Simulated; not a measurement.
## What SnGe (model cell, started as rocksalt type) distorts into

Aim: this structure of SnGe (model cell, started as rocksalt type) is to be tested for unstable modes, and one is followed downhill.

Main program and level: unnamed code; DFT PBEsol, scalar-relativistic, plane waves, PAW; PAW set soft_1.

Most raw output is cut from this account.

The structure was built from a prototype and need not be the compound's stable phase.

### Step 1. Starting point

Symmetry: Fm-3m, No. 225, cubic system. The conventional cell has a = 5.704 Å, b = 5.704 Å, c = 5.704 Å, α = 90.00°, β = 90.00°, γ = 90.00°. Nearest to Ge lie 6 Sn at 2.85 Å. Nearest to Sn lie 6 Ge at 2.85 Å. Farther neighbours are not listed.

### Step 2. Phonons on a q mesh

The cell comes from relaxations at this level that are not shown. Stability and thermal properties need the whole zone. Linear response on a 4×4×4 q mesh gives force constants as far as a supercell of that size would.

input.yaml

```yaml
crystal:
  lattice:
    - [0.0, 2.8520754066, 2.8520754066]
    - [2.8520754066, 0.0, 2.8520754066]
    - [2.8520754066, 2.8520754066, 0.0]
  atoms:
    - { symbol: Ge, position: [0.0, 0.0, 0.0] }
    - { symbol: Sn, position: [0.5, 0.5, 0.5] }
kpoints:
  mp_grid: { grid: [12, 12, 12] }
hamiltonian:
  xc: pbesol
  pseudopotentials: { kind: paw, paw: { folder: soft_1 }, xc_functional: pbe }
scf:
  occupations: { method: methfessel_paxton, width: 0.2 }
output:
  eigenvalues: true
phonons:
  method: dfpt
  qmesh: [4, 4, 4]
  temperatures: { t_max: 1000, t_step: 50 }
  qpath:
    path:
      - [[0.0, 0.0, 0.0], [0.5, 0.0, 0.5], [0.625, 0.25, 0.625]]
      - [[0.375, 0.375, 0.75], [0.0, 0.0, 0.0], [0.5, 0.5, 0.5], [0.5, 0.25, 0.75], [0.5, 0.0, 0.5]]
    npoints: 10
```

On the command line:

```
dft run input.yaml --threads 4 --pin off --max-ram 10240MiB --backend cpu --events-out ev --progress --plain --runs-dir out
```

The job ended after 4.5 min (4 threads of Arm Neoverse V2, shared host; peak memory 3.4 GiB).

This step gave:

| Property | Result |
| --- | --- |
| volume per atom | 23.20 Å³ |
| gap on the k-mesh | 0 eV |
| sum-rule residual before enforcement | 1.48e-5 eV/Å² |
| lowest frequency on the path | -18.60 cm⁻¹ |
| point group | m-3m |
| highest frequency on the path or at a solved wavevector | 158.7 cm⁻¹ |
| highest optical mode at the zone centre (no LO-TO term) | 137.2 cm⁻¹ |
| lowest optical zone-centre mode | 137.2 cm⁻¹ |
| lowest mode on the q mesh (acoustic modes at Γ apart) | -11.47 cm⁻¹ |

Frequencies (cm⁻¹) solved at each irreducible wavevector; negative means imaginary. Frequencies by wavevector, by row:

```csv
q in reciprocal lattice units,star,mode 1,mode 2,mode 3,mode 4,mode 5,mode 6
0 0 0,1,0,0,0,137.2,137.2,137.2
0 0 0.25,8,57.2,57.2,77.8,102.5,102.5,108.7
0 0 -0.5,4,91.5,91.5,108.5,108.5,115.8,129.4
0 0.25 0.25,6,12.3,12.3,95.2,109,142.9,142.9
0 0.25 -0.5,24,56.1,68.4,74,126.3,133.5,148.8
0 0.25 -0.25,12,35.8,78.7,103.1,103.1,120.2,138.2
0 -0.5 -0.5,3,-11.5,-11.5,37.9,153.6,153.6,153.6
0.25 -0.5 -0.25,6,37.3,37.3,97.7,120.3,147.5,147.5
```

Interpolated from a 4×4×4 q mesh. The phonon branches at the labelled points (cm⁻¹):

```csv
point,branch 1,branch 2,branch 3,branch 4,branch 5,branch 6
Γ,0,0,0,137,137,137
halfway,12,12,95,109,143,143
X,-12,-12,38,154,154,154
halfway,30,38,38,145,147,156
U,39,57,75,126,134,159
jump to K,39,57,75,126,134,159
halfway,30,81,89,92,110,126
Γ,0,0,0,137,137,137
halfway,57,57,78,102,102,109
L,92,92,109,109,116,129
halfway,66,70,99,111,138,140
W,37,37,98,120,148,148
halfway,16,39,65,139,143,157
X,-12,-12,38,154,154,154
```

Symmetry leaves 8 wavevectors to solve. The lowest mode among them, the acoustic zeros apart, lies at q = (0, -0.5, -0.5) and is imaginary, 11.5i cm⁻¹, so the energy falls along it. Between them the interpolated path dips to 19i cm⁻¹.

### Step 3. The mode frozen in, largest atomic shift 0 Å

The mode followed lies at q = (0, -0.5, -0.5) with frequency 11.5i cm⁻¹ and is 2-fold degenerate, the softest among the wavevectors solved. At small amplitude the distorted cell has space group no. 63 by a symmetry search on the positions. The undistorted cell that holds it gives the zero of energy on the same k mesh.

System of this step: SnGe (model cell, started as rocksalt type). It takes space group Fm-3m (No. 225, cubic). Conventional cell: a = 5.704 Å, b = 5.704 Å, c = 5.704 Å, α = 90.00°, β = 90.00°, γ = 90.00°. Nearest to Ge lie 6 Sn at 2.85 Å. Sn has 6 Ge at 2.85 Å nearest. Farther neighbours are not listed.

input.yaml, the sections that differ from step 2:

```yaml
crystal:
  lattice:
    - [0.0, -2.8520754066, -2.8520754066]
    - [0.0, 2.8520754066, -2.8520754066]
    - [5.7041508132, 0.0, 0.0]
  atoms:
    - { symbol: Ge, position: [0.5, 0.5, 0.5] }
    - { symbol: Ge, position: [0.0, 0.0, 0.0] }
    - { symbol: Sn, position: [0.5, 0.5, 0.0] }
    - { symbol: Sn, position: [0.0, 0.0, 0.5] }
kpoints:
  mp_grid: { grid: [10, 10, 8] }
output:
  forces: true
  stress: true
  eigenvalues: true
# hamiltonian, scf: as in step 2
# phonons: removed
```

It took 4.1 s on 4 threads; peak memory 0.54 GiB; 16 s of CPU time.

Numbers from this step:

- pressure: 0.04817 GPa
- energy from the undistorted cell: 0 meV/atom

The run ends at a pressure of 0.05 GPa.

### Step 4. The mode frozen in, largest atomic shift 0.14 Å

The atoms are moved along the unstable eigenvector, the largest shift by 0.14 Å, with the cell fixed.

input.yaml, the sections that differ from step 3:

```yaml
crystal:
  lattice:
    - [0.0, -2.8520754066, -2.8520754066]
    - [0.0, 2.8520754066, -2.8520754066]
    - [5.7041508132, 0.0, 0.0]
  atoms:
    - { symbol: Ge, position: [0.4754564694, 0.4754564694, 0.5] }
    - { symbol: Ge, position: [0.0245435306, 0.0245435306, 0.0] }
    - { symbol: Sn, position: [0.5239412277, 0.5239412277, 0.0] }
    - { symbol: Sn, position: [-0.0239412277, -0.0239412277, 0.5] }
# kpoints, hamiltonian, scf, output: as in step 3
```

Elapsed: 5.9 s, on 4 threads; peak memory 0.62 GiB; 23 s of CPU time.

Numbers from this step:

| Property | Result |
| --- | --- |
| pressure | -0.08104 GPa |
| energy from the undistorted cell | -0.296 meV/atom |

The energy, extrapolated to zero smearing, is -0.30 meV/atom against the undistorted cell.

The run ends at a pressure of -0.08 GPa, with forces up to 0.0059 eV/Å.

### Step 5. Energy along the mode, all amplitudes (two of the runs are shown above)

An imaginary frequency means negative curvature, so the energy should fall and then rise again as anharmonic terms take over.

This step gave:

* depth at the lowest point sampled: 0.296 meV/atom
* largest atomic shift at that point: 0.14 Å

Energy from the parent against largest atomic shift:

```csv
largest atomic shift (Å),energy from the parent (meV/atom)
0.000,0
0.040,-0.034
0.080,-0.129
0.140,-0.296
0.220,-0.135
0.320,1.39
0.450,6.65
```

Displacement at unit largest shift by atom:

```csv
atom,x (Å),y (Å),z (Å),size
Ge1,0.00,0.00,1.00,1.00
Ge2,0.00,0.00,-1.00,1.00
Sn3,0.00,0.00,-0.97,0.97
Sn4,0.00,0.00,0.97,0.97
```

The lowest of the steps tried is at 0.14 Å, 0.296 meV/atom below the parent; the bottom of the well need not coincide with a step.

### Step 6. Relaxing from the distorted cell

Starting from the lowest point found, all atoms and the cell are let go, so that strain and other modes of the same symmetry can join in.

input.yaml, as its differences from that of step 4:

```diff
@@ -21 +21,6 @@
   eigenvalues: true
+relax:
+  adjacent_minimum: "off"
+  f_tol: 0.002
+  max_steps: 120
+  cell: { stress_tol: 0.03 }
```

Wall time 66 s (4 threads); peak memory 0.67 GiB; 4.3 min of CPU time.

Step by step:

```csv
step,energy less that of the first step (eV),largest force component (eV/Å),pressure (GPa),volume (Å³)
1,0.0000,0.0059,-0.08,92.80
2,-0.0016,0.0108,0.10,92.53
3,-0.0031,0.0128,0.01,92.55
4,-0.0206,0.0466,-0.18,91.97
5,-0.0454,0.1247,-0.46,91.27
6,-0.0494,0.1939,1.01,88.89
7,-0.0668,0.0808,0.11,90.30
8,-0.0710,0.0159,-0.31,90.78
9,-0.0718,0.0018,0.03,90.32
10,-0.0718,0.0013,0.00,90.35
11*,-0.0719,0.0010,0.00,90.35
```

Relaxation steps marked * repeat the geometry before them on a plane-wave basis chosen anew for their cell, so energy and pressure can jump there.

Forces are held to the 8 operations that the run works with; a distortion that breaks them can't arise in this run.

```csv
"conventional cell, symmetrised",before,after,change
a (Å),5.704,5.647,-1.0 %
b (Å),5.704,6.091,+6.8 %
c (Å),5.704,5.253,-7.9 %
volume (Å³/atom),23.20,22.59,-2.6 %
```

The atoms that moved most (Å, as changes of fractional coordinates times the final cell):

```csv
atom,dx,dy,dz,length
Ge1,0.000,0.000,0.684,0.684
Ge2,0.000,0.000,-0.684,0.684
Sn4,0.000,0.000,0.505,0.505
Sn3,0.000,0.000,-0.505,0.505
```

The relaxed structure:

```xyz
4
Lattice="0.0000 -2.8237 -3.0453 0.0000 2.8237 -3.0453 5.2535 0.0000 0.0000" Properties=species:S:1:pos:R:3 pbc="T T T"
Ge    2.6267    0.0000   -2.2121
Ge    0.0000    0.0000   -0.8332
Sn    0.0000    0.0000   -3.6963
Sn    2.6267    0.0000    0.6510
```

This step gave:

- pressure: -0.002101 GPa
- volume per atom: 22.59 Å³

The distorted start has space group Cmcm; the relaxation ends in Cmcm.

### Step 7. The new phase in its own primitive cell

The relaxed structure is symmetrised, reduced to its primitive cell and relaxed tightly, as its phonons need.

input.yaml, the sections that differ from step 6:

```yaml
crystal:
  lattice:
    - [2.8236822977, -3.0453207266, 0.0]
    - [2.8236822977, 3.0453207266, 0.0]
    - [0.0, 0.0, 5.2534543736]
  atoms:
    - { symbol: Ge, position: [0.3867996263, 0.6132003737, 0.25] }
    - { symbol: Ge, position: [0.6132003737, 0.3867996263, 0.75] }
    - { symbol: Sn, position: [0.1431107585, 0.8568892415, 0.75] }
    - { symbol: Sn, position: [0.8568892415, 0.1431107585, 0.25] }
relax:
  adjacent_minimum: "off"
  f_tol: 0.001
  max_steps: 60
  cell: { stress_tol: 0.01 }
# kpoints, hamiltonian, scf, output: as in step 6
```

Run time: 17 s. Hardware: 4 threads; peak memory 0.66 GiB.

Little changed from the start: no atom moved by 0.005 Å and no cell edge by 0.1 %.

This step gave:

```
pressure : 0.002821 GPa
```

The largest force component left is 0.24 meV/Å and the pressure is 0.003 GPa, within the tolerances set. The cell now holds 22.59 Å³/atom.

### Step 8. Modes of the new phase, k-mesh 10×10×8

A relaxed structure may still be a saddle point, so its zone-centre modes are computed. No field response is asked, since the mesh shows no gap.

input.yaml, the sections that differ from step 7:

```yaml
crystal:
  lattice:
    - [2.8241015402, -3.04520327, 0.0]
    - [2.8241015402, 3.04520327, 0.0]
    - [0.0, 0.0, 5.2525431392]
  atoms:
    - { symbol: Ge, position: [0.3868327334, 0.6131672666, 0.25] }
    - { symbol: Ge, position: [0.6131672666, 0.3868327334, 0.75] }
    - { symbol: Sn, position: [0.1431266864, 0.8568733136, 0.75] }
    - { symbol: Sn, position: [0.8568733136, 0.1431266864, 0.25] }
output:
  eigenvalues: true
phonons:
  method: dfpt
# kpoints, hamiltonian, scf: as in step 7
# relax: removed
```

Elapsed: 70 s, on 4 threads; peak memory 1.7 GiB; 4.4 min of CPU time.

Numbers from this step:

```
sum-rule residual before enforcement                    : 5.70e-5 eV/Å²
point group                                             : mmm
highest optical mode at the zone centre (no LO-TO term) : 167.9 cm⁻¹
lowest optical zone-centre mode                         : 33.32 cm⁻¹
```

Patterns of degenerate modes are one choice out of their space. The modes at Γ (shares of kinetic energy by element, %):

```csv
mode,frequency (cm⁻¹),symmetry,Ge %,Sn %
1,0.0,acoustic,38,62
2,0.0,acoustic,38,62
3,0.0,acoustic,38,62
4,33.3,Ag,49,51
5,40.8,B1g,33,67
6,78.7,B3g,55,45
7,94.2,B1u,62,38
8,112.3,B2u,62,38
9,116.4,Ag,51,49
10,125.3,B3g,45,55
11,161.7,B3u,62,38
12,167.9,B1g,67,33
```

Displacements in mode 4 (33.3 cm⁻¹), the largest set to 1:
```
Ge1  0.00  1.00  0.00
Ge2  0.00 -1.00  0.00
Sn3  0.00 -0.80  0.00
Sn4  0.00  0.80  0.00
```

Displacements in mode 12 (167.9 cm⁻¹), the largest set to 1:
```
Ge1 -1.00  0.00  0.00
Ge2  1.00  0.00  0.00
Sn3 -0.55  0.00  0.00
Sn4  0.55  0.00  0.00
```

Before it was imposed, the acoustic sum rule was missed by 5.7e-5 eV/Å². Small misses are needed for a sound result but don't prove that mesh and cutoff are converged. The lowest optical mode is real, 33.3 cm⁻¹.

### Step 9. What came out

```
unstable mode of the parent                                                      : q = (0, -0.5, -0.5), 12i cm⁻¹
depth at the lowest point sampled                                                : 0.296 meV/atom
largest atomic shift at that point                                               : 0.14 Å
space group reached (within 0.01 Å)                                              : Cmcm
energy gained over the parent (first relaxation, on the mesh of the frozen mode) : 18.4 meV/atom
volume per atom, phase reached                                                   : 22.6 Å³
lowest optical zone-centre mode, phase reached                                   : 33.3 cm⁻¹
highest optical mode at the zone centre (no LO-TO term), phase reached           : 168 cm⁻¹
```

What this shows: Along this mode the structure falls into Cmcm, 18.4 meV/atom below the parent. At the parent's cell the well is 0.296 meV/atom deep on the steps tried, with its lowest point at a shift of 0.14 Å. Relaxing atoms and cell changes the gain by +18.09 meV/atom against the lowest step (energies at zero smearing). Most of the total comes from this relaxation. The new phase has no imaginary mode at the zone centre of its cell; other wavevectors were not checked. How so shallow a well moves with the k mesh was not tested. Of the 3 patterns followed to their end from this parent, this one reaches the lowest energy. Each path keeps the symmetry of its pattern, so a lower phase may lie along a pattern not tried. With no gap, or one that is small against the smearing, the frequencies hang on the k mesh and the smearing, most of all near Kohn anomalies. Spin-orbit coupling is left out, which can matter for the heavy elements here. The PAW files were made for PBE and serve the other functionals too. The starting cell was built on a prototype and not taken from a measurement, so the phase need not exist.

[Logs are printed without paths, hosts, clocks, repeated set-up lines and the standing remarks that a program may print on its own settings, such as how far it seeks lower states.]

[Hosts, paths, dates, database ids (printed as entryN), source tags and the programs' standing remarks are cut or masked in the printed files.]
